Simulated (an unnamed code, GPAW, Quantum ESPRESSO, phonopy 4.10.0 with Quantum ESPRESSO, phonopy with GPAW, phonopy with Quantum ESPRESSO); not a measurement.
**BeH2 (P-3m1): bases and programs for finite displacements**

How far do programs and bases agree on the phonons of BeH2 (P-3m1)?

Program: Quantum ESPRESSO 7.5. Level of theory: DFT LDA, plane waves, GBRV ultrasoft pseudopotentials (first level). Results are calculated unless marked as measured.

The structure was built from a prototype and need not be the compound's stable phase.

### 1. Set-up

Symmetry: P-3m1, No. 164, trigonal system. Conventional cell: a = 2.682 Å, b = 2.682 Å, c = 4.346 Å, α = 90.00°, β = 90.00°, γ = 120.00°. Be has 6 H at 1.89 Å nearest. H has 3 Be at 1.89 Å nearest. Farther neighbours are not listed.

Coordinates:

```cif
data_structure
_symmetry_space_group_name_H-M 'P 1'
_symmetry_Int_Tables_number 1
_cell_length_a 2.6825
_cell_length_b 2.6825
_cell_length_c 4.3457
_cell_angle_alpha 90.000
_cell_angle_beta 90.000
_cell_angle_gamma 120.000
_cell_volume 27.08
loop_
_atom_site_label
_atom_site_type_symbol
_atom_site_fract_x
_atom_site_fract_y
_atom_site_fract_z
_atom_site_occupancy
Be1 Be 0.00000 0.00000 0.00000 1
H2 H 0.33333 0.66667 0.25000 1
H3 H 0.66667 0.33333 0.75000 1
```

### 2. A first look

A cheap run with smearing and empty bands tells whether the crystal has a gap, which sets the smearing width and the k meshes later on.

This step: DFT LDA, scalar-relativistic, plane waves, PAW; PAW set soft_1 (unnamed code).

File input.yaml:

```yaml
crystal:
  lattice:
    - [2.6825, 0.0, 0.0]
    - [-1.34125, 2.32311, 0.0]
    - [0.0, 0.0, 4.34565]
  atoms:
    - { symbol: Be, position: [0.0, 0.0, 0.0] }
    - { symbol: H, position: [0.333333, 0.666667, 0.25] }
    - { symbol: H, position: [0.666667, 0.333333, 0.75] }
kpoints:
  mp_grid: { grid: [9, 9, 4] }
hamiltonian:
  xc: lda
  pseudopotentials: { kind: paw, paw: { folder: soft_1 }, xc_functional: pbe }
scf:
  occupations: { method: gaussian, width: 0.1 }
output:
  forces: true
  stress: true
  eigenvalues: true
```

On the command line:

```console
$ dft run input.yaml --threads 4 --pin off --max-ram 9216MiB --backend cpu --events-out ev --progress --plain --runs-dir out
```

Numbers of over 12 decimals in the logs are rounded to 6 here.

Output:

```text
Warning: the atoms were moved onto the symmetric positions of the space group found under crystal.symmetry.tolerance 1.0e-5 (fractional; no operation is sought that the atoms, as they stand in a round, miss by more than twice it, and no atom is moved by as much as it), and the run uses the moved positions. Before a round's move an operation carried an atom to 2.68e-6 Å from where it should land, the largest such dist [...]
Engine: dft, aarch64-unknown-linux-gnu
Pseudopotentials: kind: paw
Pseudopotential: Be, paw, valence charge 2, recommended cutoff 420 eV (normal), soft_1/Be.paw
Pseudopotential: H, paw, valence charge 1, recommended cutoff 420 eV (normal), soft_1/H.paw
Functional definition: SPW92
  exchange = slater_x
  correlation = pw_c
Crystal: 3 atoms, lattice volume = 27.081 Å³
Basis set: ecut = 420 eV, 549 PW (Γ)
Bands: 6, of which v1, the nominal top of the filled ones, is band 2 counted from 1 (1 counted from 0)
[...]
E_ewald      = -49.975926
  E_core_change = 0.030287  (= ΣΔE_core)
  E_smearing   = -0.000000  (= −TS)
  E_closure    = -0.000000  (closes the sum)
  Σ components = -118.396297   (vs F -118.396297, Δ=0.00e0)
--- Forces (eV/Å), atoms counted from 1 ---
  atom   1  Be    -0.00000000     0.00000000     0.00000000
  atom   2  H      0.00000000    -0.00000000    -1.28007639
  atom   3  H      0.00000000     0.00000000     1.28007639
  max |Σ_I F_I| component: 2.31e-18 eV/Å
--- Stress (GPa, compression-positive) ---
      -23.500414       0.000000       0.000000
       -0.000000     -23.500414      -0.000000
        0.000000      -0.000000     -17.485843
  P = ⅓ Tr σ = -21.4956 GPa (-214.956 kbar)
--- Band table (eV; the first three rows and the last of 43) ---
  k-point 0: bands = ["-8.0883", "-3.0224", "3.4591", "12.0740", "12.0740", "13.8056"]
  k-point 1: bands = ["-7.7807", "-4.0716", "5.4320", "12.1052", "12.1052", "13.2370"]
  k-point 2: bands = ["-7.3190", "-5.0802", "9.4070", "9.5710", "12.1368", "12.1368"]
  k-point 42: bands = ["-1.6774", "-1.6774", "4.1567", "4.7890", "4.7890", "4.8407"]
[key lines of the parts left out:]
SCF converged after 6 iterations
Free energy (F): -118.396297 eV
Fermi energy:    0.974450 eV
```

The job ended after 0.31 s (4 threads of Arm Neoverse V1, shared host; peak memory 0.24 GiB; 0.78 s of CPU time).

Numbers from this step:

| Property | Result |
| --- | --- |
| pressure | -21.50 GPa |
| gap on the k-mesh | 2.961 eV |
| volume per atom | 9.027 Å³ |

A gap of 3.0 eV opens on this mesh, so the crystal is taken as an insulator; the start stands at -21 GPa.

### 3. The level's own cell, Quantum ESPRESSO LDA

A level has its own equilibrium cell, which is sought here; levels that aren't relaxed below take the first one's cell. Plane waves with GBRV ultrasoft potentials: the basis doesn't move with the atoms and converges with the cutoff.

This step: DFT LDA, plane waves, GBRV ultrasoft pseudopotentials (Quantum ESPRESSO 7.5).

File relax.py:

```python
import os
import numpy as np
from ase.io import read, write
from ase.calculators.espresso import Espresso, EspressoProfile
from ase.constraints import FixSymmetry
from ase.optimize import BFGS
from ase.filters import FrechetCellFilter

def calculator(label):
    return Espresso(profile=EspressoProfile(command='mpirun -n 4 pw.x -nk 4', pseudo_dir=os.path.abspath('pseudo')), directory=label,
                    pseudopotentials={'Be': 'Be.upf', 'H': 'H.upf'}, kpts=(10, 10, 6),
                    input_data=dict(ecutwfc=61.0, ecutrho=366.0, occupations='smearing', smearing='gaussian', degauss=0.002, conv_thr=1e-10,
                                    mixing_beta=0.7, electron_maxstep=200, tprnfor=True, tstress=True))

atoms = read('POSCAR')
atoms.set_constraint(FixSymmetry(atoms, symprec=1e-3))
atoms.calc = calculator('relax')
opt = BFGS(FrechetCellFilter(atoms), trajectory='relax.traj')
if not opt.run(fmax=0.002, steps=80):
    raise RuntimeError('relaxation not converged')
print('cell', atoms.cell.cellpar().round(4), 'volume per atom', round(atoms.get_volume() / len(atoms), 4))
```

File POSCAR:

```
Be H 
 1.0000000000000000
     2.6825000000000001    0.0000000000000000    0.0000000000000000
    -1.3412500000000001    2.3231099999999998    0.0000000000000000
     0.0000000000000000    0.0000000000000000    4.3456500000000000
 Be  H  
   1   2
Direct
  0.0000000000000000  0.0000000000000000  0.0000000000000000
  0.3333330000000000  0.6666670000000000  0.2500000000000000
  0.6666670000000000  0.3333330000000000  0.7500000000000000
```

On the command line:

```console
$ python relax.py
```

Output:

```text
[banners, grids, parts of the stress and lines that vanish by symmetry left out]
[clock times left out]
Step          Energy          fmax
BFGS:    0     -411.062797        1.320576
BFGS:    1     -411.170153        1.285952
BFGS:    2     -411.898233        0.711626
BFGS:    3     -411.955605        0.530606
[...]
BFGS:   16     -412.087450        0.017800
BFGS:   17     -412.087548        0.000191
cell [  2.2904   2.2904   3.9156  90.      90.     120.    ] volume per atom 5.9296
```

Relaxation path:

```csv
step,energy less that of the first step (eV),largest force (eV/Å),volume (Å³)
1,0.0000,1.2745,27.08
2,-0.1074,1.1949,26.62
3,-0.8354,0.0635,22.23
4,-0.8928,0.5693,20.52
5,-0.9058,0.4264,20.74
6,-0.9338,0.2079,20.78
7,-0.9776,0.0780,20.31
8,-1.0078,0.1707,19.45
9,-1.0200,0.0584,18.77
10,-1.0208,0.0097,18.68
11,-1.0208,0.0145,18.69
12,-1.0210,0.0273,18.68
13,-1.0212,0.0424,18.65
14,-1.0219,0.0629,18.52
15,-1.0231,0.0742,18.23
16,-1.0240,0.0573,17.93
17,-1.0247,0.0198,17.78
18,-1.0248,0.0000,17.79
```

```csv
cell as run,before,after,change
a (Å),2.683,2.290,-14.6 %
b (Å),2.682,2.290,-14.6 %
c (Å),4.346,3.916,-9.9 %
volume (Å³/atom),9.03,5.93,-34.3 %
```

The atoms that moved most (Å, as changes of fractional coordinates times the final cell):

| atom | dx | dy | dz | length |
| --- | --- | --- | --- | --- |
| H2 | 0.000 | 0.000 | -0.099 | 0.099 |
| H3 | 0.000 | 0.000 | 0.099 | 0.099 |

Final coordinates:

```
Be H
1.0
     2.29038    0.00000    0.00000
    -1.14519    1.98353    0.00000
     0.00000    0.00000    3.91562
Be H
1 2
Direct
  0.00000 0.00000 0.00000
  0.33333 0.66667 0.22470
  0.66667 0.33333 0.77530
```

Numbers from this step:

```
volume per atom : 5.930 Å³
```

The cutoff is raised for this step, since the stress converges more slowly than the forces and a low one would shrink the cell.

### 4. Displaced cells, Quantum ESPRESSO LDA (own cell)

Moving one atom of a 2×2×2 supercell by 0.02 Å and reading all forces gives a row of force constants; symmetry keeps the number of cells small.

File forces.py:

```python
import os
import numpy as np
from ase.io import read, write
from ase.calculators.espresso import Espresso, EspressoProfile
from glob import glob

def calculator(label):
    return Espresso(profile=EspressoProfile(command='mpirun -n 4 pw.x -nk 4', pseudo_dir=os.path.abspath('pseudo')), directory=label,
                    pseudopotentials={'Be': 'Be.upf', 'H': 'H.upf'}, kpts=(5, 5, 3),
                    input_data=dict(ecutwfc=45.0, ecutrho=270.0, occupations='smearing', smearing='gaussian', degauss=0.002, conv_thr=1e-10,
                                    mixing_beta=0.7, electron_maxstep=200, tprnfor=True, tstress=False))

forces = []
for name in sorted(glob('POSCAR-*')):
    atoms = read(name, format='vasp')
    atoms.calc = calculator(name.replace('POSCAR', 'disp'))
    forces.append(atoms.get_forces())
    print(name, 'energy', round(atoms.get_potential_energy(), 6), 'eV  largest force', round(float(abs(forces[-1]).max()), 5), 'eV/A', flush=True)
np.save('forces.npy', np.array(forces))
```

File POSCAR:

```
Be H 
 1.0000000000000000
     2.2903808247451600    0.0000000000000000    0.0000000000000000
    -1.1451904123725800    1.9835279785700630    0.0000000000000000
     0.0000000000000000    0.0000000000000000    3.9156188999999997
 Be  H  
   1   2
Direct
  0.0000000000000000  0.0000000000000000  0.0000000000000000
  0.3333333333333333  0.6666666666666666  0.2246972000000000
  0.6666666666666666  0.3333333333333333  0.7753027999999998
```

File displace.py:

```python
import phonopy
from phonopy.interface.calculator import read_crystal_structure, write_supercells_with_displacements

cell, info = read_crystal_structure('POSCAR', interface_mode='vasp')
ph = phonopy.Phonopy(cell, supercell_matrix=[2, 2, 2], primitive_matrix='P')
ph.generate_displacements(distance=0.02)
write_supercells_with_displacements('vasp', ph.supercell, ph.supercells_with_displacements)
ph.save('phonopy_disp.yaml')
print(len(ph.supercells_with_displacements), 'displaced supercells of', len(ph.supercell), 'atoms')
```

On the command line:

```console
$ python displace.py
$ python forces.py
```

Output:

```text
POSCAR-001 energy -3296.695882 eV  largest force 0.11868 eV/A
POSCAR-002 energy -3296.69624 eV  largest force 0.09867 eV/A
POSCAR-003 energy -3296.696213 eV  largest force 0.1007 eV/A
```

The largest force components lie between 0.099 and 0.12 eV/Å. The forces are taken at 45 Ry, well under the cutoff of the relaxation, so they carry a larger basis error.

### 5. From forces to phonons, Quantum ESPRESSO LDA (own cell)

Forces over shifts give the constants, symmetry fills in the rest, and the drift of the forces is removed so that the acoustic modes vanish at Γ. Only wavevectors that fit the supercell are exact.

File phonons.py:

```python
import numpy as np
import phonopy

ph = phonopy.load('phonopy_disp.yaml', produce_fc=False, is_nac=False)
f = np.load('forces.npy')
ph.forces = f - f.mean(axis=1, keepdims=True)
ph.produce_force_constants()
ph.symmetrize_force_constants()
ph.run_mesh([2, 2, 2], is_gamma_center=True)
for q, w, x in zip(ph.mesh.qpoints, ph.mesh.weights, ph.mesh.frequencies):
    print('q', np.round(q, 4), 'weight', w, 'THz', np.round(x, 3))
ph.run_mesh([15, 15, 15], is_gamma_center=True)
ph.run_thermal_properties(temperatures=[100, 300], cutoff_frequency=0.05)
for t, F, S, C in zip(*ph.thermal_properties.thermal_properties):
    print(f'T {t:.0f} K  F {F:.3f} kJ/mol  S {S:.3f} J/K/mol  Cv {C:.3f} J/K/mol')
```

On the command line:

```console
$ python phonons.py
```

Output:

```text
q [0. 0. 0.] weight 1 THz [-0.     0.     0.    23.102 23.102 39.217 39.217 39.238 41.386]
q [-0.5  0.   0. ] weight 3 THz [ 9.55  10.634 21.175 31.934 34.121 35.706 36.378 40.622 42.58 ]
q [ 0.   0.  -0.5] weight 1 THz [ 2.011  2.011  4.748 23.807 23.807 39.02  39.02  41.129 41.25 ]
q [-0.5  0.  -0.5] weight 3 THz [ 9.869 10.511 20.937 32.12  34.804 35.322 36.101 40.916 42.567]
T 100 K  F 50.718 kJ/mol  S 1.866 J/K/mol  Cv 4.798 J/K/mol
T 300 K  F 49.042 kJ/mol  S 15.764 J/K/mol  Cv 23.801 J/K/mol
```

Numbers from this step:

```
share of modes beyond 3i cm⁻¹ on the dense interpolated mesh       : 0
lowest frequency on the path                                       : 0 cm⁻¹
highest optical zone-centre mode (no LO-TO term)                   : 1380 cm⁻¹
lowest optical zone-centre mode                                    : 770.6 cm⁻¹
lowest mode on the q mesh (acoustic ones at the zone centre apart) : 67.07 cm⁻¹
```

No LO-TO term; unit eigenvectors of the mass-weighted matrix. Modes at Γ, with each element's share of the kinetic energy:

```
mode  frequency (cm⁻¹)  Be %  H %
   1               0.0    82   18
   2               0.0    82   18
   3               0.0    82   18
   4             770.6    18   82
   5             770.6    18   82
   6            1308.1     0  100
   7            1308.1     0  100
   8            1308.8    18   82
   9            1380.5     0  100
```

Displacements in mode 5 (770.6 cm⁻¹), the largest set to 1:
```
Be1  0.00 -0.22  0.00
H2   0.00  1.00  0.00
H3   0.00  1.00  0.00
```

Displacements in mode 9 (1380.5 cm⁻¹), the largest set to 1:
```
Be1  0.00  0.00  0.00
H2   0.00  0.00  1.00
H3   0.00  0.00 -1.00
```

Frequencies (cm⁻¹) at each irreducible wavevector; negative means imaginary. Frequencies by wavevector:

```
q (fractions)  star  mode 1  mode 2  mode 3  mode 4  mode 5  mode 6  mode 7  mode 8  mode 9
        0 0 0     1       0       0       0   770.6   770.6    1308    1308    1309    1380
     -0.5 0 0     3   318.6   354.7   706.3    1065    1138    1191    1213    1355    1420
     0 0 -0.5     1   67.07   67.07   158.4   794.1   794.1    1302    1302    1372    1376
  -0.5 0 -0.5     3   329.2   350.6   698.4    1071    1161    1178    1204    1365    1420
```

Phonopy, no LO-TO term. The phonon branches at the labelled points (cm⁻¹):

```
    point  branch 1  branch 2  branch 3  branch 4  branch 5  branch 6  branch 7  branch 8  branch 9
        Γ         0         0         0       771       771      1308      1308      1309      1380
  halfway       221       297       524       905      1044      1226      1258      1344      1361
        M       319       355       706      1065      1138      1191      1213      1355      1420
  halfway       325       442       669      1102      1133      1199      1253      1342      1394
        K       336       577       577      1150      1150      1167      1323      1323      1352
  halfway       233       367       552       951      1087      1208      1272      1343      1346
        Γ         0         0         0       771       771      1308      1308      1309      1380
  halfway        48        48       112       782       782      1305      1305      1334      1385
        A        67        67       158       794       794      1302      1302      1372      1376
  halfway       259       300       520       919      1052      1249      1264      1341      1364
        L       329       351       698      1071      1161      1178      1204      1365      1420
  halfway       330       437       661      1106      1145      1193      1249      1351      1392
        H       333       569       569      1152      1152      1169      1330      1330      1342
  halfway       263       367       548       963      1092      1241      1262      1343      1349
        A        67        67       158       794       794      1302      1302      1372      1376
jump to L       329       351       698      1071      1161      1178      1204      1365      1420
  halfway       324       353       702      1068      1149      1185      1209      1360      1420
        M       319       355       706      1065      1138      1191      1213      1355      1420
jump to H       333       569       569      1152      1152      1169      1330      1330      1342
  halfway       334       573       573      1151      1151      1168      1326      1326      1347
        K       336       577       577      1150      1150      1167      1323      1323      1352
```

The phonon branches as a text plot (rows in cm⁻¹):

```
   1391 |*** ********       ********** ********       *******
   1332 |************************* *******  ************  *******
   1272 | ****     **   *******   *****      **   *******
   1213 |    *******     **            *******    ***    ****
   1154 |     ************              ************     ********
   1095 |    *   ***   *  *            *   ***   *  *    ***
   1036 |      **       *                **       **        *
    976 |   * *          ***          ***           **
    917 |  * *                       *                *
    858 |  **              **       ***              ***
    799 |**                 *********                  **
    740 |
    681 |      *****                     ****            ****
    621 |     *     * ****              *    ** ***
    562 |    *       **   *            *       **  **        ****
    503 |           *  *                      *  *
    444 |   *      *    *  *          *      *    *  *
    385 |  *     **      **          *      *      **
    325 |    ***********    *          ************   *  ********
    266 |   ***         ** *          **           *** *
    207 | ***             * **      **               ***
    148 | **               ****  ****                  **
     89 |**                  ** * **                    *
     30 |*                    ****
         Γ       M   K        Γ   A       L    H       A|L M|H  K
```

The phonon density of states has structure finer than the step of the table below, so its rows give means over 50 cm⁻¹, whole bins alone (the curve runs from -10 to 1472 cm⁻¹). Peaks (cm⁻¹: height): Be 325.5: 0.0159, 623.8: 0.00711; H 1145.7: 0.0195, 1201.7: 0.0180, 1350.8: 0.0371.

Phonopy on the run's constants, 21x21x15 mesh, Gaussian sigma 10.6 cm-1. The phonon density of states by wavenumber; means over each step; values in 1/cm⁻¹/cell:

```
wavenumber (cm⁻¹)       Be        H
               50   1.8e-4   3.9e-5
              100   6.8e-4   1.4e-4
              150  0.00159   2.9e-4
              200  0.00299   4.4e-4
              250  0.00489   4.9e-4
              300   0.0111   5.8e-4
              350  0.00915   2.7e-4
              400  0.00480   1.5e-4
              450  0.00359   1.1e-4
              500  0.00272   9.0e-5
              550  0.00228   8.9e-5
              600  0.00433   1.5e-4
              650  0.00593   2.3e-4
              700  0.00255   1.2e-4
              750   3.5e-5   1.1e-4
              800   2.6e-4  0.00155
              850   2.3e-4  0.00216
              900   1.7e-4  0.00250
              950   1.2e-4  0.00298
             1000   9.2e-5  0.00379
             1050   7.9e-5  0.00616
             1100   8.7e-5  0.00641
             1150   2.8e-4   0.0146
             1200   8.5e-4   0.0149
             1250   4.5e-4   0.0127
             1300   2.8e-4   0.0114
             1350   2.3e-4   0.0284
             1400   3.2e-5  0.00868
```

The lowest mode on the 2×2×2 mesh, acoustic ones at Γ apart, lies at 67 cm⁻¹.

(Continued in part 2 of 3.)

[Host names and launcher messages were left out of these logs when they were recorded.]

[Logs are printed without paths, hosts, clocks, repeated set-up lines and the standing remarks that a program may print on its own settings, such as how far it seeks lower states.]

[Hosts, paths, dates, database ids (printed as entryN), source tags and the programs' standing remarks are cut or masked in the printed files.]
